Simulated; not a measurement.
# Ag-Pt-Ag stack of (100) layers: electron–phonon coupling and resistivity

The plan: relax Ag-Pt-Ag stack of (100) layers, check its phonons, and, if the lattice is stable, compute its Eliashberg function and ρ(T).

Program: an electronic-structure code. Level of theory: DFT LDA, scalar-relativistic, plane waves, PAW. Results are calculated unless marked as measured.

## (1) Set-up

The cell holds 3 atoms: 2 Ag and 1 Pt. Cell: a = 2.772 Å, b = 2.772 Å, c = 14.920 Å, α = 90.0°, β = 90.0°, γ = 90.0°. Vacuum lies along c.

## (2) Relaxing cell and atoms

The structure is brought to rest under this functional.

File input.yaml:

```yaml
crystal:
  lattice:
    - [2.77186, 0.0, 0.0]
    - [0.0, 2.77186, 0.0]
    - [0.0, 0.0, 14.92]
  atoms:
    - { symbol: Ag, position: [0.0, 0.0, 0.36863271] }
    - { symbol: Pt, position: [0.5, 0.5, 0.5] }
    - { symbol: Ag, position: [0.0, 0.0, 0.63136729] }
  periodic: [true, true, false]
kpoints:
  mp_grid: { grid: [10, 10, 1] }
hamiltonian:
  xc: lda
scf:
  occupations: { method: gaussian, width: 0.1 }
output:
  forces: true
  stress: true
  eigenvalues: true
  write_density: true
  write_potential: true
  elf: true
  volumetric_format: npy
relax:
  adjacent_minimum: "off"
  f_tol: 0.005
  max_steps: 80
  cell: { stress_2d_tol: 0.02 }
```

Run with:

```console
$ dft run input.yaml --threads 8 --pin off --max-ram 16384MiB --backend cpu --events-out ev --progress --plain --runs-dir out
```

Numbers of over 12 decimals in the logs are rounded to 6 here.

Output:

```text
Warning: crystal.periodic: the lattice vector that does not repeat stood 0.000° off the slab's normal, 14.920 Å along it as the deck builds it. The run solves the slab on a vector along the normal, 31.640 Å long, with every atom where it was (on the deck's vector they left 11.00 Å outside them, and the widest stretch free of ions among them is 1.96 Å). A fractional position that the run reports is one of the run's ce [...]
crystal.periodic: the lattice vector that does not repeat stood 0.000° off the slab's normal, 14.920 Å along it as the deck builds it. The run solves the slab on a vector along the normal, 31.640 Å long, with every atom where it was (on the deck's vector they left 11.00 Å outside them, and the widest stretch free of ions among them is 1.96 Å). A fractional position that the run reports is one of the run's cell, which [...]
Engine: dft, aarch64-unknown-linux-gnu
Pseudopotentials: kind: paw
Pseudopotential: Ag, paw, valence charge 19, recommended cutoff 420 eV (normal), Ag.paw
Pseudopotential: Pt, paw, valence charge 18, recommended cutoff 420 eV (normal), Pt.paw
Functional definition: SPW92
  exchange = slater_x
  correlation = pw_c
Crystal: 3 atoms, lattice volume = 243.097 Å³
Basis set: ecut = 420 eV, 4845 PW (Γ)
Bands: 34, of which v1, the nominal top of the filled ones, is band 28 counted from 1 (27 counted from 0)
Symmetry: 16 space group operations
Space group: P4/mmm (ITA 123), of the structure as read, at distance tolerance 6.2e-5 Å
k-points: 21 of 100
Non-local potential: Ag, projectors of the file, l = 0: 3, l = 1: 2, l = 2: 2, l = 3: 1
Non-local potential: Pt, projectors of the file, l = 0: 3, l = 1: 2, l = 2: 2, l = 3: 1
PAW form: soft (Blöchl's): semilocal exchange-correlation on the pseudo side does not see the compensation charge
PAW frozen core: Ag, regenerated for the run's functional, and the local potential with it (the file was generated under x = pbe(κ = 0.804, μ = 0.219515), c = pbe(β = 0.066725))
PAW frozen core: Pt, regenerated for the run's functional, and the local potential with it (the file was generated under x = pbe(κ = 0.804, μ = 0.219515), c = pbe(β = 0.066725))
PAW one-centre angular grid: Ag, 590 points (default); XC on 64 Gauss nodes
PAW one-centre angular grid: Pt, 590 points (default); XC on 64 Gauss nodes
Initial density: superposition of atomic densities (neutral atoms: chi_scale 0, normalization atom), corrected by the library's trained network
Initial wavefunctions: pseudopotential atomic-orbital guess
Functional: x = slater, c = lda
SCF iter   1: F=—  HF=-27159.926686 eV  |F-HF|=—  |Δ(HF+E_count)|=         —  Δρ=5.19e-3  dr2=5.30e-2  ethr=1.77e-3  ⟨swp⟩=14.5  Hψ=5338  notcnv=0  defer=1
preconditioner: auto → LDOS  [metal: Δε(μ)=0.070 eV  Ē_g=8.508 eV  σ=0.100 eV  W_gap=0.36  n_scr=20 (ndim 8)  ℏωp=13.5 eV  f_vac=0.756  D(μ)=1.39/eV (n_scr^D=10)  β→1.0]
SCF iter   2: F=—  HF=-27159.945385 eV  |F-HF|=—  |Δ(HF+E_count)|=   1.87e-2  Δρ=7.08e-3  dr2=1.01e-1  ethr=9.46e-5  ⟨swp⟩=3.3  Hψ=1969  notcnv=0  defer=28
SCF iter   3: F=—  HF=-27159.916061 eV  |F-HF|=—  |Δ(HF+E_count)|=   2.93e-2  Δρ=7.31e-4  dr2=1.45e-3  ethr=9.46e-5  ⟨swp⟩=2.5  Hψ=1472  notcnv=0  defer=28
SCF iter   4: F=—  HF=-27159.915435 eV  |F-HF|=—  |Δ(HF+E_count)|=   6.25e-4  Δρ=1.77e-4  dr2=2.70e-4  ethr=2.58e-6  ⟨swp⟩=4.1  Hψ=1852  notcnv=0  defer=28
SCF iter   5: F=—  HF=-27159.915403 eV  |F-HF|=—  |Δ(HF+E_count)|=   3.19e-5  Δρ=8.24e-5  dr2=2.17e-5  ethr=4.82e-7  ⟨swp⟩=2.8  Hψ=1325  notcnv=0  defer=28
SCF iter   6: F=—  HF=-27159.915386 eV  |F-HF|=—  |Δ(HF+E_count)|=   1.74e-5  Δρ=1.45e-5  dr2=1.07e-6  ethr=3.87e-8  ⟨swp⟩=3.9  Hψ=1723  notcnv=0  defer=27
iter 7 did not close the SCF: its close was put off until two iterations running show no level that it waits for move by more than its bar (scf_convergence_deferred on its scf_iter line)
SCF iter   7: F=-27159.915386 eV  HF=-27159.915386 eV  |F-HF|=2.86e-8  |Δ(HF+E_count)|=   1.25e-7  Δρ=6.64e-6  dr2=8.78e-8  ethr=1.79e-10  ⟨swp⟩=25.7  Hψ=9229  notcnv=0
iter 8 did not close the SCF: its close was put off until two iterations running show no level that it waits for move by more than its bar (scf_convergence_deferred on its scf_iter line)
SCF iter   8: F=-27159.915386 eV  HF=-27159.915386 eV  |F-HF|=1.95e-9  |Δ(HF+E_count)|=   2.48e-8  Δρ=7.62e-7  dr2=1.05e-9  ethr=1.57e-10  ⟨swp⟩=13.7  Hψ=6354  notcnv=0
SCF iter   9: F=-27159.915386 eV  HF=-27159.915386 eV  |F-HF|=2.55e-11  |Δ(HF+E_count)|=   2.21e-9  Δρ=1.52e-7  dr2=2.43e-11  ethr=1.88e-12  ⟨swp⟩=10.0  Hψ=5220  notcnv=0
SCF 1 converged in 9 iterations: F = -27159.915386 eV  dr2 = 2.43e-11
  greatest PAW one-centre occupation: 1.002 electrons in one spin orbital (limit 2), on the Ag atom at site 2 (counted from 0), in its partial waves of l = 0
relax step   1: F+E_penalty+E_count = -27159.91538615 eV  Δ(F+E_penalty+E_count) = +0.000e0 eV  max|allowed force component| = 9.857e-2 eV/Å  Δτ_max = 0.0000 Å  P = -2.982 N/m  Ω = 243.097 Å³  fix = [c, alpha, beta]  reactions: c -0.000 N/m  (9 SCF iters, dr2 threshold 1.00e-7 eV, accepted)
Crystal: 3 atoms, lattice volume = 233.263 Å³
Basis set: ecut = 420 eV, 4653 PW (Γ)
Initial density: handed on by an earlier stage of this run
Initial wavefunctions: those handed on with the density
iter 1 solved again at ethr=4.45e-5 eV; its pass at ethr=3.10e-3 eV (dr2=2.49e-2 eV) is discarded
SCF iter   1: F=—  HF=-27159.970410 eV  |F-HF|=—  |Δ(HF+E_count)|=         —  Δρ=2.85e-3  dr2=2.43e-2  ethr=4.45e-5  ⟨swp⟩=3.2  Hψ=5262  notcnv=0
preconditioner: auto → LDOS  [insulator: Δε(μ)=0.178 eV  Ē_g=8.684 eV  σ=0.100 eV  W_gap=0.59  n_scr=20 (ndim 8)  ℏωp=13.8 eV  f_vac=0.753  D(μ)=1.17/eV (n_scr^D=8)  ε∞_Penn≈3.5  β→1.0]
SCF iter   2: F=—  HF=-27159.968972 eV  |F-HF|=—  |Δ(HF+E_count)|=   1.44e-3  Δρ=2.50e-3  dr2=1.32e-2  ethr=4.35e-5  ⟨swp⟩=3.1  Hψ=1633  notcnv=0
SCF iter   3: F=—  HF=-27159.965004 eV  |F-HF|=—  |Δ(HF+E_count)|=   3.97e-3  Δρ=5.95e-4  dr2=8.07e-4  ethr=2.35e-5  ⟨swp⟩=3.0  Hψ=1642  notcnv=0
SCF iter   4: F=—  HF=-27159.964775 eV  |F-HF|=—  |Δ(HF+E_count)|=   2.29e-4  Δρ=8.69e-5  dr2=1.50e-5  ethr=1.44e-6  ⟨swp⟩=3.3  Hψ=1529  notcnv=0
SCF iter   5: F=—  HF=-27159.964784 eV  |F-HF|=—  |Δ(HF+E_count)|=   8.19e-6  Δρ=2.78e-5  dr2=3.63e-6  ethr=2.67e-8  ⟨swp⟩=3.5  Hψ=1698  notcnv=0
iter 6 did not close the SCF: its close was put off until two iterations running show no level that it waits for move by more than its bar (scf_convergence_deferred on its scf_iter line)
[...]
SCF iter   7: F=-27159.963789 eV  HF=-27159.963789 eV  |F-HF|=1.65e-7  |Δ(HF+E_count)|=   1.38e-6  Δρ=2.79e-6  dr2=1.60e-8  ethr=2.86e-10  ⟨swp⟩=14.5  Hψ=7013  notcnv=0
SCF iter   8: F=-27159.963789 eV  HF=-27159.963789 eV  |F-HF|=4.32e-9  |Δ(HF+E_count)|=   1.67e-7  Δρ=7.03e-7  dr2=1.49e-9  ethr=2.86e-11  ⟨swp⟩=12.0  Hψ=6082  notcnv=0
SCF 3 converged in 8 iterations: F = -27159.963789 eV  dr2 = 1.49e-9
relax step   3: F+E_penalty+E_count = -27159.96378920 eV  Δ(F+E_penalty+E_count) = +9.949e-4 eV  max|allowed force component| = 1.985e-1 eV/Å  Δτ_max = 0.0793 Å  P = -1.039 N/m  Ω = 228.785 Å³  energy of the carried Pulay correction = +5.377e-4 eV  fix = [c, alpha, beta]  (8 SCF iters, dr2 threshold 3.00e-7 eV, rejected (line search))
[...]
relax step   4: F+E_penalty+E_count = -27159.97102127 eV  Δ(F+E_penalty+E_count) = -6.237e-3 eV  max|allowed force component| = 1.698e-2 eV/Å  Δτ_max = 0.0386 Å  P = +0.192 N/m  Ω = 229.125 Å³  energy of the carried Pulay correction = +5.245e-4 eV  fix = [c, alpha, beta]  reactions: c +0.000 N/m  (11 SCF iters, accepted)
[...]
relax step   5: F+E_penalty+E_count = -27159.97106941 eV  Δ(F+E_penalty+E_count) = -4.814e-5 eV  max|allowed force component| = 5.795e-3 eV/Å  Δτ_max = 0.0019 Å  P = -0.066 N/m  Ω = 229.444 Å³  energy of the carried Pulay correction = +5.122e-4 eV  fix = [c, alpha, beta]  reactions: c -0.000 N/m  (6 SCF iters, dr2 threshold 4.77e-8 eV, accepted)
[...]
relax step   6: F+E_penalty+E_count = -27159.97108068 eV  Δ(F+E_penalty+E_count) = -1.127e-5 eV  max|allowed force component| = 2.879e-5 eV/Å  Δτ_max = 0.0005 Å  P = -0.000 N/m  Ω = 229.362 Å³  energy of the carried Pulay correction = +5.154e-4 eV  fix = [c, alpha, beta]  reactions: c -0.000 N/m  (4 SCF iters, dr2 threshold 5.61e-9 eV, accepted)
Initial wavefunctions: pseudopotential atomic-orbital guess (no wavefunctions were taken with the density)
iter 1 solved again at ethr=1.50e-6 eV; its pass at ethr=3.10e-3 eV (dr2=8.39e-4 eV) is discarded
SCF iter   1: F=—  HF=-27159.970262 eV  |F-HF|=—  |Δ(HF+E_count)|=         —  Δρ=5.16e-5  dr2=8.85e-7  ethr=1.50e-6  ⟨swp⟩=5.2  Hψ=8035  notcnv=0
eigensolver tolerance schedule: the retry pair's looser diagonalisation over-reported the residual by 947.03 of it (diagonalisation noise at 0.84 of the residual, at the tolerance the schedule requests for it); recorded, not acted on — ethr = c·dr2/N_el stays at c = 1.0e-1
preconditioner: auto → LDOS  [metal: Δε(μ)=0.062 eV  Ē_g=8.819 eV  σ=0.100 eV  W_gap=0.33  n_scr=20 (ndim 8)  ℏωp=13.9 eV  f_vac=0.750  D(μ)=0.97/eV (n_scr^D=8)  β→1.0]
SCF iter   2: F=—  HF=-27159.970443 eV  |F-HF|=—  |Δ(HF+E_count)|=   1.81e-4  Δρ=2.16e-5  dr2=8.37e-7  ethr=1.58e-9  ⟨swp⟩=4.6  Hψ=2316  notcnv=0
SCF iter   3: F=—  HF=-27159.970443 eV  |F-HF|=—  |Δ(HF+E_count)|=   1.78e-7  Δρ=1.36e-5  dr2=3.61e-7  ethr=1.49e-9  ⟨swp⟩=3.0  Hψ=1504  notcnv=0
SCF iter   4: F=—  HF=-27159.970443 eV  |F-HF|=—  |Δ(HF+E_count)|=   5.78e-8  Δρ=5.34e-6  dr2=5.00e-8  ethr=6.45e-10  ⟨swp⟩=3.2  Hψ=1409  notcnv=0
SCF iter   5: F=—  HF=-27159.970443 eV  |F-HF|=—  |Δ(HF+E_count)|=   8.86e-9  Δρ=9.04e-7  dr2=2.18e-9  ethr=8.93e-11  ⟨swp⟩=3.1  Hψ=1519  notcnv=0
SCF iter   6: F=—  HF=-27159.970443 eV  |F-HF|=—  |Δ(HF+E_count)|=  5.64e-10  Δρ=1.84e-7  dr2=7.62e-11  ethr=3.89e-12  ⟨swp⟩=4.1  Hψ=1802  notcnv=0
SCF iter   7: F=—  HF=-27159.970443 eV  |F-HF|=—  |Δ(HF+E_count)|=  1.46e-11  Δρ=4.13e-8  dr2=2.88e-12  ethr=1.00e-12  ⟨swp⟩=1.9  Hψ=942  notcnv=0
SCF iter   8: F=-27159.970443 eV  HF=-27159.970443 eV  |F-HF|=6.55e-11  |Δ(HF+E_count)|=  1.02e-10  Δρ=3.50e-8  dr2=2.20e-12  ethr=1.00e-12  ⟨swp⟩=14.7  Hψ=5183  notcnv=0
SCF 7 converged in 8 iterations: F = -27159.970443 eV  dr2 = 2.20e-12
relax step   7: F+E_penalty+E_count = -27159.97044288 eV  Δ(F+E_penalty+E_count) = +6.378e-4 eV  max|allowed force component| = 8.065e-6 eV/Å  Δτ_max = 0.0000 Å  P = +0.007 N/m  Ω = 229.362 Å³  fix = [c, alpha, beta]  reactions: c +0.000 N/m  stress off target by 7.00e-3 N/m on what of the cell is left free  SCF on the basis re-selected at this cell (its energy is not comparable with the rows above)  (8 SCF iters)
basis re-selected at this cell: Δ(F+E_penalty+E_count) = +6.378e-4 eV, ΔP = +0.007 N/m vs the last step (what re-selecting the basis moved, of the pressure what is left beyond the Pulay correction that the steps carried, after the strain that the cell walked since its last selection, with what the two solves' SCF thresholds leave and, on support functions, any second-order correction that the steps lacked; it is no measure of the basis error at this ecutwfc). The dense FFT grid was sized anew with the basis: this SCF ran on 18×18×216 points, the steps before it on 20×20×216, so part of this shift can come from that change (see relax.cell in the input reference). [rest of the remark cut]
WARN: The output density's exchange-correlation potential varies sharply where the density is thin. Do not read a vacuum level from v_tot or v_xc, or from such a field of the output density. On a cell that repeats whose density bears no net charge and no dipole along the vacuum's axis use v_es (v_loc + v_h of the components); under efield.dipole_correction with no amplitude use v_es + v_field, which holds any externa [...]
SCF converged after 8 iterations
Free energy (F): -27159.970443 eV
Harris-Foulkes:  -27159.970443 eV  (|F-HF|=6.55e-11)
Internal energy: -27159.965608 eV  (E = F + TS)
E sigma→0 (E₀):  -27159.968025 eV
Entropy (-TS):   -0.004835 eV (-1.612 meV/atom)
Fermi energy:    -5.043210 eV
--- Per-component energies (eV) ---
  E_band       = -1937.598910
  E_kinetic    = 1696.803531
  E_local      = -236889.206937  (includes V_loc(G=0)·N_el)
  E_nonlocal   = 381.556332
  E_hartree    = 117384.091921
  E_xc         = -627.442508
  E_vxc        = -771.547217  (∫ρ·V_xc dr)
  E_paw        = -16719.613230  (= ΣΔE_a)
  E_vpaw       = -1123.389366  (= ΣTr[D̂ρ^β])
  E_aug_tail   = 0.000685  (compensation charges beyond the density's cutoff)
  E_ewald      = 107611.931113
  E_core_change = 1.913484  (= ΣΔE_core)
  E_smearing   = -0.004835  (= −TS)
  E_closure    = -0.000000  (closes the sum)
  Σ components = -27159.970443   (vs F -27159.970443, Δ=0.00e0)
--- Forces (eV/Å), atoms counted from 1 ---
  atom   1  Ag     0.00000000     0.00000000     0.00000807
  atom   2  Pt     0.00000000     0.00000000     0.00000000
  atom   3  Ag     0.00000000     0.00000000    -0.00000807
  max |Σ_I F_I| component: 1.69e-21 eV/Å
--- 2D stress c σ (N/m, compression-positive) ---
        0.007000       0.000000      -0.000000
        0.000000       0.007000      -0.000000
       -0.000000      -0.000000       0.000000
  P = ½ c Tr σ = 0.0070 N/m
--- Band table (eV; the first three rows and the last of 21) ---
  k-point 0: bands = [... 24 lower, -7.7554, -7.7235, -5.8237, -5.7339, -5.7339, -4.9911, -4.0126, -0.2648 (-0.2821°), ... 2 higher]
  k-point 1: bands = [... 24 lower, -7.8639, -7.8521, -6.1344, -5.7060, -5.4694, -5.1813, -3.2857, -0.0680 (-0.0842°), ... 2 higher]
  k-point 2: bands = [... 24 lower, -8.1364, -7.8016, -6.4145, -5.6578, -5.6260, -4.6454, -1.9810, 0.5171 (0.5038°), ... 2 higher]
  k-point 20: bands = [... 24 lower, -6.8665, -5.8911, -3.6117, -1.2871, -1.2871, 1.9625, 1.9625, 3.7778, ... 2 higher]
  ° read free of the cell's end (the report's vacuum.weakly_bound_levels)
--- Relaxed structure (6 steps of the walk, 5 accepted, 1 SCFs on fresh bases) ---
  F+E_penalty+E_count = -27159.97044288 eV   max|allowed force component| = 8.065e-6 eV/Å   (the final SCF, on the basis selected at the relaxed cell)
  cell:  # Å, volume = 229.3617 Å³
    - [2.692416, 0, 0]
    - [0, 2.692416, 0]
    - [0, 0, 31.640000]
  atoms:
    - { symbol: Ag, position: [0, 0, 0.170631] }
    - { symbol: Pt, position: [0.500000, 0.500000, 0.235777] }
    - { symbol: Ag, position: [0, 0, 0.300924] }
```

Run time: 12 s. Hardware: 8 threads of Arm Neoverse V2, shared host; peak memory 0.75 GiB.

The steps of the relaxation:

```tsv
step	energy less that of the first step (eV)	largest force component (eV/Å)	volume (Å³)
1	0.0000	0.0986	243.10
2	-0.0494	0.0887	233.26
3	-0.0484	0.1985	228.78
4	-0.0556	0.0170	229.13
5	-0.0557	0.0058	229.44
6	-0.0557	0.0000	229.36
7*	-0.0551	0.0000	229.36
```

Relaxation steps marked * repeat the geometry before them on a plane-wave basis chosen anew for their cell, so energy and pressure can jump there. Relaxation step 3 was tried and not accepted.

Forces are held to the 16 operations that the run works with; a distortion that breaks them can't arise in this run.

```tsv
cell as run	before	after	change
a (Å)	2.772	2.692	-2.9 %
b (Å)	2.772	2.692	-2.9 %
```

The atoms that moved most (Å, along periodic axes as changes of fractional coordinates times the final cell, across vacuum about the mean position):

```tsv
atom	dx	dy	dz	length
Ag1	0.000	0.000	-0.101	0.101
Ag3	0.000	0.000	0.101	0.101
```

The relaxed structure:

```cif
data_structure
_symmetry_space_group_name_H-M 'P 1'
_symmetry_Int_Tables_number 1
_cell_length_a 2.6924
_cell_length_b 2.6924
_cell_length_c 31.6400
_cell_angle_alpha 90.000
_cell_angle_beta 90.000
_cell_angle_gamma 90.000
_cell_volume 229.36
loop_
_atom_site_label
_atom_site_type_symbol
_atom_site_fract_x
_atom_site_fract_y
_atom_site_fract_z
_atom_site_occupancy
Ag1 Ag 0.00000 0.00000 0.17063 1
Pt2 Pt 0.50000 0.50000 0.23578 1
Ag3 Ag 0.00000 0.00000 0.30092 1
```

Numbers from this step:

| Quantity | Value |
| --- | --- |
| metallic on mesh | yes |
| gap on the k-mesh | 0 eV |

Valence density in the ca plane at fractional y = 0.000, with atoms of Ag within 0.2 Å of it. It is the smooth field of the valence electrons, not physical close to the nuclei.

Ten steps, logarithmic in the rise over the least value, from '0' (0 e/Å³) to '9' (19 e/Å³), each cell a mean:
```
00000000000136997421111258986200000000000000
00000000000024675311111236764100000000000000
00000000000012343211221123432100000000000000
00000000000001221112222111211000000000000000
00000000000011222112221112221000000000000000
00000000000013564211111135653100000000000000
00000000000126887421111247885200000000000000
00000000000137998521111268996300000000000000
```
Columns run along c (16.0 Å, from fractional 0.00 to 0.51 of the cell), rows up along a (2.7 Å). Atoms in or near the plane, at fractional coordinates: Ag at (0.17, 0.00), Ag at (0.30, 0.00).

ELF in the ca plane at fractional y = 0.000, with atoms of Ag within 0.2 Å of it. It is the smooth field of the valence electrons, not physical close to the nuclei.

Values, 5 rows by 16 columns, each cell a mean:
```
0.00 0.00 0.01 0.09 0.29 0.64 0.28 0.17 0.22 0.62 0.37 0.11 0.02 0.00 0.00 0.00
0.00 0.00 0.01 0.08 0.19 0.31 0.20 0.26 0.21 0.30 0.22 0.10 0.02 0.00 0.00 0.00
0.00 0.00 0.01 0.08 0.17 0.19 0.20 0.29 0.22 0.19 0.18 0.10 0.02 0.00 0.00 0.00
0.00 0.00 0.01 0.08 0.22 0.43 0.22 0.23 0.20 0.41 0.27 0.10 0.02 0.00 0.00 0.00
0.00 0.00 0.02 0.09 0.31 0.72 0.31 0.15 0.23 0.70 0.40 0.11 0.02 0.00 0.00 0.00
```
Columns run along c (16.0 Å, from fractional 0.00 to 0.51 of the cell), rows up along a (2.7 Å). Atoms in or near the plane, at fractional coordinates: Ag at (0.17, 0.00), Ag at (0.30, 0.00).

Electrostatic potential energy in the ca plane at fractional y = 0.000, with atoms of Ag within 0.2 Å of it. With pseudopotentials it is smooth inside the atoms' cores, unlike the true potential.

Ten even steps from '0' (-44 eV) to '9' (0 eV), each cell a mean:
```
99999999999962001589999840003799999999999999
99999999999984213789999863125899999999999999
99999999999997657899889986568999999999999999
99999999999999888998889998889999999999999999
99999999999998778998889988778999999999999999
99999999999986335799999874346899999999999999
99999999999973002589999841014799999999999999
99999999999961000489999730002799999999999999
```
Columns run along c (16.0 Å, from fractional 0.00 to 0.51 of the cell; values clipped at the 3rd and 97th percentile), rows up along a (2.7 Å). Atoms in or near the plane, at fractional coordinates: Ag at (0.17, 0.00), Ag at (0.30, 0.00).

[end of part 1 of 3]

[Logs are printed without paths, hosts, clocks, repeated set-up lines and the standing remarks that a program may print on its own settings, such as how far it seeks lower states.]

[Hosts, paths, dates, database ids (printed as entryN), source tags and the programs' standing remarks are cut or masked in the printed files.]
